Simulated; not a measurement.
Entries from a set of simulations; values are calculated unless marked as measured.

```
! title: MgIn2Ge2: relaxing a made-up structure
! method: DFT, PBE, plane-wave PAW, files of the set soft_1, scalar-relativistic, no spin, cell and ions relaxed at zero pressure; PAW set soft_1
! program: unnamed code
! settings: cutoff 420 eV, 9×9×9 k-mesh, Fermi-Dirac occupations, smearing width 0.05 eV, PAW set soft 1
! cost: 1 run, 66 s in all on 4 threads of Arm Neoverse V2, shared host (the runs of this entry)
! space group, relaxed: I4/mmm
! conventional cell: a = 4.272, b = 4.272, c = 13.560 Å; α = 90.0°, β = 90.0°, γ = 90.0°
! volume per atom: 24.74 Å³ (guess 16.69)
CELL_PARAMETERS angstrom
-2.13588 2.13588 6.77999
2.13588 -2.13588 6.77999
2.13588 2.13588 -6.77999
ATOMIC_POSITIONS crystal
In 0.25000 0.75000 0.50000
In 0.75000 0.25000 0.50000
Ge 0.59383 0.59383 0.00000
Ge 0.40617 0.40617 0.00000
Mg 0.00000 0.00000 0.00000
```

[Logs are printed without paths, hosts, clocks, repeated set-up lines and the standing remarks that a program may print on its own settings, such as how far it seeks lower states.]

[Hosts, paths, dates, database ids (printed as entryN), source tags and the programs' standing remarks are cut or masked in the printed files.]
